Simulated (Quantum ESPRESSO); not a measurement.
# W (Tungsten): electron-phonon coupling, part 2 of 3

Wanted: the coupling constant λ of W (Tungsten) at ambient pressure.

Quantum ESPRESSO 7.5; DFT PBE, scalar-relativistic, plane waves, PseudoDojo norm-conserving pseudopotentials.

So far. Step 2 (A probe with smearing): No gap opens on this mesh, so smearing is kept; the start stands at 6.3 GPa. Step 4 (Self-consistent run for the response): The cell stands at -0.028 GPa, close enough for phonons. The relaxed cell has a = 3.183 Å (conventional setting).

### Step 7. Linear response on the mesh

Linear response treats each wavevector in the unit cell, with no supercell; the 4×4×4 mesh fixes the range of the force constants to be had. The change of the potential is kept for the electron-phonon matrix elements.

ph.in reads:

```
phonons
&inputph
   prefix = 'x'
   outdir = './tmp'
   fildyn = 'x.dyn'
   tr2_ph = 1.0d-18
   alpha_mix(1) = 0.4
   nmix_ph = 8
   ldisp = .true.
   nq1 = 4
   nq2 = 4
   nq3 = 4
   electron_phonon = 'interpolated'
   fildvscf = 'dvscf'
   el_ph_sigma = 0.005
   el_ph_nsigma = 10
/
```

Launch:

```
$ OMP_NUM_THREADS=1 mpirun -n 4 ph.x -nk 4 -in ph.in > ph.out
```

Numbers of over 12 decimals in the logs are rounded to 6 here.

What it wrote:

```text
[banners, grids, parts of the stress and lines that vanish by symmetry left out]
[banner, memory and clock lines left out]
Program PHONON v.7.5

     ./tmp/x.save/

     IMPORTANT: XC functional enforced from input :
     Exchange-correlation= PBE
                           (   1   4   3   4   0   0   0)
     Any further DFT definition will be discarded
     Please, verify this is what you really want

     G-vector sticks info

     Reading collected, re-writing distributed wavefunctions in ./tmp/

     Dynamical matrices for ( 4, 4, 4)  uniform grid of q-points
     (   8 q-points):
       N         xq(1)         xq(2)         xq(3)
       1   0.000000000   0.000000000   0.000000000
       2   0.216506351   0.216506351   0.000000000
[...]
Number and degeneracy of irreps per q-point
       N         xq(1)         xq(2)         xq(3)   N irreps
       1   0.000000000   0.000000000   0.000000000       1
        3
       2   0.216506351   0.216506351   0.000000000       3
     No degeneracy
[...]
No degeneracy
[...]
No degeneracy
[...]
3
[...]
1   2
       7  -0.866025404  -0.216506351  -0.216506351       3
     No degeneracy
       8  -0.866025404  -0.866025404  -0.866025404       1
        3

     Saving dvscf to file. Distribute only q points, not irreducible representations.

     Calculation of q =    0.0000000   0.0000000   0.0000000

     phonons

     bravais-lattice index     =            0
     lattice parameter (alat)  =       5.2095  a.u.
     unit-cell volume          =     108.8365 (a.u.)^3
     number of atoms/cell      =            1
     number of atomic types    =            1
     kinetic-energy cut-off    =      74.0000  Ry
     charge density cut-off    =     296.0000  Ry
     convergence threshold     =      1.0E-18
     beta                      =       0.4000
     number of iterations used =            8
     Exchange-correlation= PBE
                           (   1   4   3   4   0   0   0)

     celldm(1)=    5.20953  celldm(2)=    0.00000  celldm(3)=    0.00000
     celldm(4)=    0.00000  celldm(5)=    0.00000  celldm(6)=    0.00000

     crystal axes: (cart. coord. in units of alat)
               a(1) = ( -0.5774  0.5774  0.5774 )
               a(2) = (  0.5774 -0.5774  0.5774 )
               a(3) = (  0.5774  0.5774 -0.5774 )

     reciprocal axes: (cart. coord. in units 2 pi/alat)
               b(1) = ( -0.0000  0.8660  0.8660 )
               b(2) = (  0.8660 -0.0000  0.8660 )
               b(3) = (  0.8660  0.8660  0.0000 )

     Atoms inside the unit cell:

     Cartesian axes

     site n.  atom      mass           positions (alat units)
        1  W     183.8400   tau(    1) = (    0.00000    0.00000    0.00000  )

     Computing dynamical matrix for
                    q = (   0.0000000   0.0000000   0.0000000 )

     49 Sym.Ops. (with q -> -q+G )

     G cutoff =  203.4837  (   9405 G-vectors)     FFT grid: ( 30, 30, 30)

     number of k points=   145  Marzari-Vanderbilt smearing, width (Ry)=  0.0200

     PseudoPot. # 1 for W  read from file:
     ./pseudo/W.upf
     Pseudo is Norm-conserving + core correction, Zval = 14.0

     Mode symmetry, O_h (m-3m)  point group:

     Atomic displacements:
     There are    1 irreducible representations

     Representation     1      3 modes -  To be done

     Alpha used in Ewald sum =   2.8000

     Representation #   1 modes #   1   2   3

     Self-consistent Calculation
      iter #   1   av.it.:   7.8
      thresh= 1.000E-02 alpha_mix =  0.400 |ddv_scf|^2 =  3.613E-06
      iter #   2   av.it.:  10.9
      thresh= 1.901E-04 alpha_mix =  0.400 |ddv_scf|^2 =  4.574E-07
[...]
End of self-consistent calculation

     Convergence has been achieved

     Number of q in the star =    1
     List of q in the star:
[...]
Diagonalizing the dynamical matrix

     q = (    0.000000000   0.000000000   0.000000000 )

 **************************************************************************
     freq (    1) =       0.008945 [THz] =       0.298375 [cm-1]
     freq (    2) =       0.008945 [THz] =       0.298375 [cm-1]
     freq (    3) =       0.008945 [THz] =       0.298375 [cm-1]
 **************************************************************************

     Mode symmetry, O_h (m-3m)  point group:

     freq (   1-   3) =          0.3  [cm-1]   --> T_1u G_15  G_4- I
     Electron-phonon interaction  ...

     [... narrower broadenings left out ...]
     Gaussian Broadening:   0.020 Ry, ngauss=   0
     DOS =  3.133431 states/spin/Ry/Unit Cell at Ef= 22.110408 eV
     lambda(    1)=  0.0000   gamma=    0.01 GHz
     lambda(    2)=  0.0000   gamma=    0.01 GHz
     lambda(    3)=  0.0000   gamma=    0.01 GHz
     [... wider broadenings left out ...]

     Number of q in the star =    1
     List of q in the star:
[...]
Calculation of q =    0.2165064   0.2165064   0.0000000
     [... set-up and bands at k+q left out ...]

     Mode symmetry, C_2v (mm2)  point group:

     Atomic displacements:
     There are    3 irreducible representations

     Representation     1      1 modes -  To be done

[...]
Message from routine init_vloc:
     Interpolation table for Vloc re-allocated

     Alpha used in Ewald sum =   2.8000

     Representation #   1 mode #   1

     Self-consistent Calculation

[...]
[... iterations left out ...]
[...]
End of self-consistent calculation

     Convergence has been achieved

     Representation #   2 mode #   2

[...]
[... iterations left out ...]
[...]
Convergence has been achieved

[...]
Convergence has been achieved

[...]
Diagonalizing the dynamical matrix

     q = (    0.216506351   0.216506351   0.000000000 )

[...]
freq (    1) =       2.949044 [THz] =      98.369528 [cm-1]
     freq (    2) =       2.957458 [THz] =      98.650175 [cm-1]
     freq (    3) =       4.801932 [THz] =     160.175197 [cm-1]
[...]
Mode symmetry, C_2v (mm2)  point group:

     freq (   1-   1) =         98.4  [cm-1]   --> B_1  D_3  S_3
     freq (   2-   2) =         98.7  [cm-1]   --> B_2  D_4  S_4
     freq (   3-   3) =        160.2  [cm-1]   --> A_1  D_1  S_1
     Electron-phonon interaction  ...

     [... narrower broadenings left out ...]
     Gaussian Broadening:   0.020 Ry, ngauss=   0
     DOS =  3.133431 states/spin/Ry/Unit Cell at Ef= 22.110408 eV
     lambda(    1)=  0.0937   gamma=    2.44 GHz
     lambda(    2)=  0.0524   gamma=    1.37 GHz
     lambda(    3)=  0.0797   gamma=    5.50 GHz
     [... wider broadenings left out ...]

[...]
[... set-up and bands at k+q left out ...]

     Mode symmetry, D_2h (mmm)  point group:

[...]
Convergence has been achieved

[...]
Convergence has been achieved

[...]
Convergence has been achieved

[...]
q = (   -0.433012702  -0.433012702   0.000000000 )

[...]
freq (    1) =       3.871083 [THz] =     129.125434 [cm-1]
     freq (    2) =       4.377109 [THz] =     146.004644 [cm-1]
     freq (    3) =       6.542841 [THz] =     218.245673 [cm-1]
[...]
Mode symmetry, D_2h (mmm)  point group:

     freq (   1-   1) =        129.1  [cm-1]   --> B_1u
     freq (   2-   2) =        146.0  [cm-1]   --> B_2u
     freq (   3-   3) =        218.2  [cm-1]   --> B_3u
[...]
lambda(    1)=  0.6289   gamma=   28.20 GHz
     lambda(    2)=  0.0510   gamma=    2.92 GHz
     lambda(    3)=  0.0927   gamma=   11.87 GHz
[...]
Mode symmetry, C_s (m)     point group:

[...]
Convergence has been achieved

[...]
Convergence has been achieved

[...]
Convergence has been achieved

[...]
q = (    0.433012702   0.216506351   0.216506351 )

[...]
freq (    1) =       4.403054 [THz] =     146.870085 [cm-1]
     freq (    2) =       4.934565 [THz] =     164.599369 [cm-1]
     freq (    3) =       5.827707 [THz] =     194.391371 [cm-1]
[...]
Mode symmetry, C_s (m)     point group:

     freq (   1-   1) =        146.9  [cm-1]   --> A'
     freq (   2-   2) =        164.6  [cm-1]   --> A''
     freq (   3-   3) =        194.4  [cm-1]   --> A'
[...]
lambda(    1)=  0.0740   gamma=    4.29 GHz
     lambda(    2)=  0.0428   gamma=    3.12 GHz
     lambda(    3)=  0.0486   gamma=    4.94 GHz
[...]
Mode symmetry, T_d (-43m)  point group:

[...]
Representation #   1 modes #   1   2   3

[...]
Convergence has been achieved

[...]
q = (    0.433012702   0.433012702   0.433012702 )

[...]
freq (    1) =       5.294554 [THz] =     176.607299 [cm-1]
     freq (    2) =       5.294554 [THz] =     176.607299 [cm-1]
     freq (    3) =       5.294554 [THz] =     176.607299 [cm-1]
[...]
Mode symmetry, T_d (-43m)  point group:

     freq (   1-   3) =        176.6  [cm-1]   --> T_2  G_15 P_4
[...]
lambda(    1)=  0.0640   gamma=    5.37 GHz
     lambda(    2)=  0.0637   gamma=    5.34 GHz
     lambda(    3)=  0.0631   gamma=    5.29 GHz
[...]
Mode symmetry, C_4v (4mm)  point group:

[...]
Convergence has been achieved

     Representation #   2 modes #   2   3

[...]
Convergence has been achieved

[...]
q = (    0.000000000   0.000000000   0.433012702 )

[...]
freq (    1) =       3.936221 [THz] =     131.298204 [cm-1]
     freq (    2) =       3.936221 [THz] =     131.298204 [cm-1]
     freq (    3) =       5.853225 [THz] =     195.242582 [cm-1]
[...]
Mode symmetry, C_4v (4mm)  point group:

     freq (   1-   2) =        131.3  [cm-1]   --> E    G_5 D_5
     freq (   3-   3) =        195.2  [cm-1]   --> A_1  G_1 D_1
[...]
lambda(    1)=  0.1553   gamma=    7.20 GHz
     lambda(    2)=  0.1519   gamma=    7.04 GHz
     lambda(    3)=  0.1235   gamma=   12.66 GHz
[...]
Calculation of q =   -0.8660254  -0.2165064  -0.2165064
     [... set-up and bands at k+q left out ...]

     Mode symmetry, C_2v (mm2)  point group:

     Atomic displacements:
     There are    3 irreducible representations

[...]
Representation     3      1 modes -  To be done

     Alpha used in Ewald sum =   2.8000

[...]
Convergence has been achieved

     Representation #   2 mode #   2

[...]
Convergence has been achieved

     Representation #   3 mode #   3

     Self-consistent Calculation

[...]
[... iterations left out ...]
[...]
End of self-consistent calculation

     Convergence has been achieved

[...]
Diagonalizing the dynamical matrix

     q = (   -0.866025404  -0.216506351  -0.216506351 )

[...]
freq (    1) =       4.559008 [THz] =     152.072143 [cm-1]
     freq (    2) =       5.353191 [THz] =     178.563241 [cm-1]
     freq (    3) =       6.031995 [THz] =     201.205685 [cm-1]
[...]
Mode symmetry, C_2v (mm2)  point group:

     freq (   1-   1) =        152.1  [cm-1]   --> B_1  D_3  S_3
     freq (   2-   2) =        178.6  [cm-1]   --> A_1  D_1  S_1
     freq (   3-   3) =        201.2  [cm-1]   --> B_2  D_4  S_4
     Electron-phonon interaction  ...

     [... narrower broadenings left out ...]
     Gaussian Broadening:   0.020 Ry, ngauss=   0
     DOS =  3.133431 states/spin/Ry/Unit Cell at Ef= 22.110408 eV
     lambda(    1)=  0.2683   gamma=   16.69 GHz
     lambda(    2)=  0.0894   gamma=    7.66 GHz
     lambda(    3)=  0.0318   gamma=    3.46 GHz
     [... wider broadenings left out ...]

[...]
Calculation of q =   -0.8660254  -0.8660254  -0.8660254
     [... set-up and bands at k+q left out ...]

     Mode symmetry, O_h (m-3m)  point group:

     Atomic displacements:
     There are    1 irreducible representations

     Representation     1      3 modes -  To be done

     Message from routine init_vloc:
     Interpolation table for Vloc re-allocated

     Alpha used in Ewald sum =   2.8000

     Representation #   1 modes #   1   2   3

     Self-consistent Calculation

      iter #   1   av.it.:   8.8
      thresh= 1.000E-02 alpha_mix =  0.400 |ddv_scf|^2 =  2.628E-05

      [... iterations left out ...]
      iter #   9   av.it.:  12.1
      thresh= 1.287E-09 alpha_mix =  0.400 |ddv_scf|^2 =  5.729E-19

     End of self-consistent calculation

     Convergence has been achieved

     Number of q in the star =    1
     List of q in the star:
          1  -0.866025404  -0.866025404  -0.866025404

     Diagonalizing the dynamical matrix

     q = (   -0.866025404  -0.866025404  -0.866025404 )

 **************************************************************************
     freq (    1) =       5.305963 [THz] =     176.987890 [cm-1]
     freq (    2) =       5.305963 [THz] =     176.987890 [cm-1]
     freq (    3) =       5.305963 [THz] =     176.987890 [cm-1]
 **************************************************************************

     Mode symmetry, O_h (m-3m)  point group:

     freq (   1-   3) =        177.0  [cm-1]   --> T_1u G_15  G_4-
     Electron-phonon interaction  ...

     [... narrower broadenings left out ...]
     Gaussian Broadening:   0.020 Ry, ngauss=   0
     DOS =  3.133431 states/spin/Ry/Unit Cell at Ef= 22.110408 eV
     lambda(    1)=  0.1936   gamma=   16.31 GHz
     lambda(    2)=  0.1775   gamma=   14.96 GHz
     lambda(    3)=  0.1953   gamma=   16.45 GHz
     [... wider broadenings left out ...]

     Number of q in the star =    1
     List of q in the star:
          1  -0.866025404  -0.866025404  -0.866025404


[key lines of the parts left out:]
the Fermi energy is    22.1289 ev
```

The job ended after 62 min (4 MPI ranks of Arm Neoverse V1, shared host; 4.1 h of CPU time).

This step gave:

* largest acoustic frequency at the zone centre before the sum rule: 0.3 cm⁻¹
* lowest mode on the q mesh (acoustic ones at the zone centre apart): 98.37 cm⁻¹

Frequencies (cm⁻¹) at each irreducible wavevector; negative means imaginary. Frequencies by wavevector:

```csv
q (fractions),star,mode 1,mode 2,mode 3
0 0 0,1,0.3,0.3,0.3
0 0 0.25,12,98.37,98.65,160.2
0 0 -0.5,6,129.1,146,218.2
0 0.25 0.25,24,146.9,164.6,194.4
0.25 0.25 0.25,2,176.6,176.6,176.6
0.25 0.25 -0.25,6,131.3,131.3,195.2
0.25 -0.5 -0.5,12,152.1,178.6,201.2
-0.5 -0.5 -0.5,1,177,177,177
```

Couplings of single modes at a Gaussian broadening of 0.02 Ry, as ph.x prints them; it sets λ to zero for modes under 20 cm⁻¹. Mode couplings:

```csv
q (fractions),mode,frequency (cm⁻¹),λ,linewidth γ (GHz)
0 0 0.25,1,98.37,0.0937,2.44
0 0 0.25,2,98.65,0.0524,1.37
0 0 0.25,3,160.2,0.0797,5.5
0 0 -0.5,1,129.1,0.6289,28.2
0 0 -0.5,2,146,0.051,2.92
0 0 -0.5,3,218.2,0.0927,11.87
0 0.25 0.25,1,146.9,0.074,4.29
0 0.25 0.25,2,164.6,0.0428,3.12
0 0.25 0.25,3,194.4,0.0486,4.94
0.25 0.25 0.25,1,176.6,0.064,5.37
0.25 0.25 0.25,2,176.6,0.0637,5.34
0.25 0.25 0.25,3,176.6,0.0631,5.29
0.25 0.25 -0.25,1,131.3,0.1553,7.2
0.25 0.25 -0.25,2,131.3,0.1519,7.04
0.25 0.25 -0.25,3,195.2,0.1235,12.66
0.25 -0.5 -0.5,1,152.1,0.2683,16.69
0.25 -0.5 -0.5,2,178.6,0.0894,7.66
0.25 -0.5 -0.5,3,201.2,0.0318,3.46
-0.5 -0.5 -0.5,1,177,0.1936,16.31
-0.5 -0.5 -0.5,2,177,0.1775,14.96
-0.5 -0.5 -0.5,3,177,0.1953,16.45
```

The acoustic modes at Γ come out as far as 0.3 cm⁻¹ from zero, where they should vanish, a small numerical error.

### Step 8. Force constants in real space

The dynamical matrices of the mesh are Fourier-transformed to force constants in real space.

q2r.in reads:

```
&input
   fildyn = 'x.dyn'
   zasr = 'crystal'
   flfrc = 'x.fc'
   la2F = .true.
/
```

Launch:

```
$ q2r.x < q2r.in > q2r.out
```

What it wrote:

```text
[banners, grids, parts of the stress and lines that vanish by symmetry left out]
[banner, memory and clock lines left out]
Program Q2R v.7.5

  reading grid info from file x.dyn0

  reading force constants from file x.dyn1
  Dielectric Tensor not found
  nqs=            1
 q=   0.00000000  0.00000000  0.00000000
  reading force constants from file x.dyn2
  nqs=           12
 q=   0.21650635  0.21650635 -0.00000000
[...]
reading force constants from file x.dyn7
  nqs=           12
[...]
q=  -0.21650635  0.21650635  0.86602540
  reading force constants from file x.dyn8
  nqs=            1
 q=  -0.86602540 -0.86602540 -0.86602540

      q-space grid ok, #points =   64

      fft-check success (sum of imaginary terms < 10^-12)

   Preparing gamma for a2F

 Broadening =      0.005
      q-space grid ok, #points =   64

      fft-check success (sum of imaginary terms < 10^-12)

 Broadening =      0.010
[...]
Broadening =      0.045
      q-space grid ok, #points =   64

      fft-check success (sum of imaginary terms < 10^-12)

 Broadening =      0.050
      q-space grid ok, #points =   64

      fft-check success (sum of imaginary terms < 10^-12)
```

Elapsed: 0.49 s, on 1 thread.

### Step 9. Dispersion

From the force constants any wavevector is cheap; points of the mesh come back as solved, but for the sum rule and, in polar crystals, the LO-TO term at Γ; the rest is interpolation.

matdyn.in reads:

```
&input
   asr = 'crystal'
   flfrc = 'x.fc'
   flfrq = 'x.freq'
   flvec = 'x.modes'
   q_in_band_form = .true.
   q_in_cryst_coord = .true.
/
8
  0.0000000   0.0000000   0.0000000  12  ! GAMMA
  0.5000000  -0.5000000   0.5000000  12  ! H
  0.0000000   0.0000000   0.5000000  12  ! N
  0.0000000   0.0000000   0.0000000  12  ! GAMMA
  0.2500000   0.2500000   0.2500000  12  ! P
  0.5000000  -0.5000000   0.5000000   1  ! H
  0.2500000   0.2500000   0.2500000  12  ! P
  0.0000000   0.0000000   0.5000000   1  ! N
```

Launch:

```
$ matdyn.x -in matdyn.in > matdyn.out
```

What it wrote:

```text
[banner, memory and clock lines left out]
Program MATDYN v.7.5

 mass for atomic type   1 not given; uses mass from file x.fc
 Norm of the difference between old and new effective charges:    0.000000

 Norm of the difference between old and new force-constants:   2.68468e-07

     Message from routine matdyn:
     Z* not found in file x.fc, TO-LO splitting at q=0 will be absent!
     Message from routine matdyn:
     Z* not found in file x.fc, TO-LO splitting at q=0 will be absent!

Note: The following floating-point exceptions are signalling: IEEE_UNDERFLOW_FLAG
```

Wall time 0.47 s (1 thread).

Numbers from this step:

```yaml
lowest_frequency_on_the_path: 0 cm⁻¹
mean_frequency: 157.4 cm⁻¹
debye_temperature_second_moment: 300 K
logarithmic_mean_frequency: 152.7 cm⁻¹
```

Matdyn.x, sum rule crystal. The phonon branches at the labelled points (cm⁻¹):

```csv
point,branch 1,branch 2,branch 3
Γ,0,0,0
halfway,131,131,195
H,177,177,177
halfway,152,179,201
N,129,146,218
halfway,98,99,160
Γ,0,0,0
halfway,128,128,167
P,177,177,177
halfway,164,188,188
H,177,177,177
jump to P,177,177,177
halfway,159,160,200
N,129,146,218
```

The phonon branches as a text plot (rows in cm⁻¹):

```
    214 |        *        *****                                **
    205 |       * *      *     *                              *
    195 |      *   *    *       *                            *
    186 |              *                     **   ******    *
    177 |     *     ******                  *  ***      *****
    168 |          *   *  *                * **  **  ***    **
    159 |         *     *  *     *                 **        **
    150 |    *   *       *  **            *                   ***
    141 |       *         *   *   *         *                  *
    132 |      *           *****         * *                    *
    123 |                      **
    114 |   * *                 *  *
    105 |                               * *
     95 |    *                   *
     86 |                         *      *
     77 |  **                          *
     68 |                          *    *
     59 |                           *
     50 |  *
     41 | *                         *  *
     32 |                           **
     23 | *                          *
     14 |                            *
      5 |*                            *
         Γ           H       N        Γ         P        H|P    N
```

Lowest modes at the softest wavevector of the mesh; phase exp(i q.(R + tau)). Modes at q = (0.000, 0.250, 0.000):

```csv
mode,frequency (cm⁻¹)
1,98.4
2,98.7
3,160.2
```

Displacements in mode 1 (98.4 cm⁻¹), the largest set to 1, in the home cell:
```
W1  -1.00  0.00  1.00
```

Displacements in mode 2 (98.7 cm⁻¹), the largest set to 1, in the home cell:
```
W1  0.00 1.00 0.00
```

Force constants by pair (phonopy on the run's constants); pairs near half the supercell's span include their periodic images. Pair force constants, by row:

```csv
atom,neighbour,distance (Å),third of the trace (eV/Å²),along the pair's line (eV/Å²)
W1,itself,0,17.58,–
W1,W,2.757,-1.396,-3.303
W1,W,3.183,-0.8753,-2.981
W1,W,4.502,-0.1244,-0.257
W1,W,5.279,0.0242,0.1271
W1,W,5.514,-0.0529,-0.4981
W1,W,6.366,-0.0824,-0.4155
W1,W,7.118,0.0358,0.0505
```

Harmonic mean-square displacement, third of the trace. Mean-square displacements:

```csv
T (K),W1 U_eq (Å²)
0,6.30e-4
100,8.90e-4
300,0.00215
600,0.00419
```

Mode patterns, pair constants, displacements and means over the zone were worked out by phonopy from the force constants of q2r.x.

All branches are real along the path.

(Part 2 of 3 ends here.)

[Host names and launcher messages were left out of these logs when they were recorded.]

[Logs are printed without paths, hosts, clocks, repeated set-up lines and the standing remarks that a program may print on its own settings, such as how far it seeks lower states.]

[Hosts, paths, dates, database ids (printed as entryN), source tags and the programs' standing remarks are cut or masked in the printed files.]
